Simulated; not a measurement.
## W2N monolayer: optical mode 3 Eu against strain, fitted and tested on a withheld row

System: W2N monolayer, 1 N and 2 W in the cell. From the study “W2N monolayer: modes against biaxial strain in the plane of the sheet”.

Method: DFT PBE, scalar-relativistic, plane waves, PAW; PAW set soft_1. Settings shared by all rows: cutoff 420 eV. These are harmonic frequencies at zero temperature: anharmonic shifts, linewidths and thermal expansion are left out. Spin-orbit coupling is left out, which can matter for the heavy elements here. The runs are without spin polarisation, although the cell has an odd electron count. The starting cell was built on a prototype and not taken from a measurement. Only the zone centre was solved, so an instability at another wavevector cannot show here.

Optical modes are counted from below at rest and tracked from member to member by their patterns, and modes that stay within 0.3 cm⁻¹ of each other stand once; labels, where given, are those at rest; the cell is clamped and the atoms are relaxed; all runs use 18×18×1 k points and Methfessel-Paxton smearing of 0.2 eV.

The table, with one value held back:

| strain (%) | optical mode 3 Eu (cm⁻¹) |
| --- | --- |
| -3 | 351.7 |
| -2 | ? |
| -1 | 322.0 |
| 0 | 305.6 |
| 1 | 289.2 |
| 2 | 273.1 |
| 3 | 245.8 |
| 4 | 209.2 |
| 5 | 177.3 |

Q: What optical mode 3 Eu should the row at strain = -2 % hold? Fit a suitable law to the other rows.

**Law.** A mode that keeps its pattern shifts smoothly with strain, linearly at first; a cubic holds the slope and its change. In symbols, ω = c0 + c1 x + c2 x² + c3 x³, x in %, with optical mode 3 Eu in cm⁻¹.

**Fit.** Least squares on 8 rows gives c0 = 306.945, c1 = -15.757, c2 = -0.98158 and c3 = -0.22602.

| strain (%) | computed | fit | computed − fit |
| --- | --- | --- | --- |
| -3 | 351.7 | 351.48 | 0.22 |
| -1 | 322.0 | 321.95 | 0.05 |
| 0 | 305.6 | 306.94 | -1.34 |
| 1 | 289.2 | 289.98 | -0.78 |
| 2 | 273.1 | 269.70 | 3.40 |
| 3 | 245.8 | 244.74 | 1.06 |
| 4 | 209.2 | 213.75 | -4.55 |
| 5 | 177.3 | 175.37 | 1.93 |

At zero strain the mode shifts by -15.8 cm⁻¹, or -5.13 %, for each percent of strain.

**Prediction.** At strain = -2 % the law predicts 336.34 cm⁻¹. The computed value is 337.4 cm⁻¹, 1.06 above the prediction (0.3 % of it). The row lies between fitted rows, so this is an interpolation. The miss is smaller than the rms residual of the fit, 2.22.

Measured cost of this study's runs, whether or not they are used above (PBE, W2N, 3 atoms, cutoff 420 eV), all on 4 threads of Arm Neoverse V1, shared host:

| run | k-mesh | runs | wall time |
| --- | --- | --- | --- |
| cell relaxation | 9×9×1 | 1 | 13 s |
| cell relaxation | 18×18×1 | 2 | 16 to 17 s each |
| DFPT phonons | 18×18×1 | 9 | 81 s to 1.8 min each |
| relaxation of atoms | 18×18×1 | 8 | 11 to 14 s each |

[Hosts, paths, dates, database ids (printed as entryN), source tags and the programs' standing remarks are cut or masked in the printed files.]
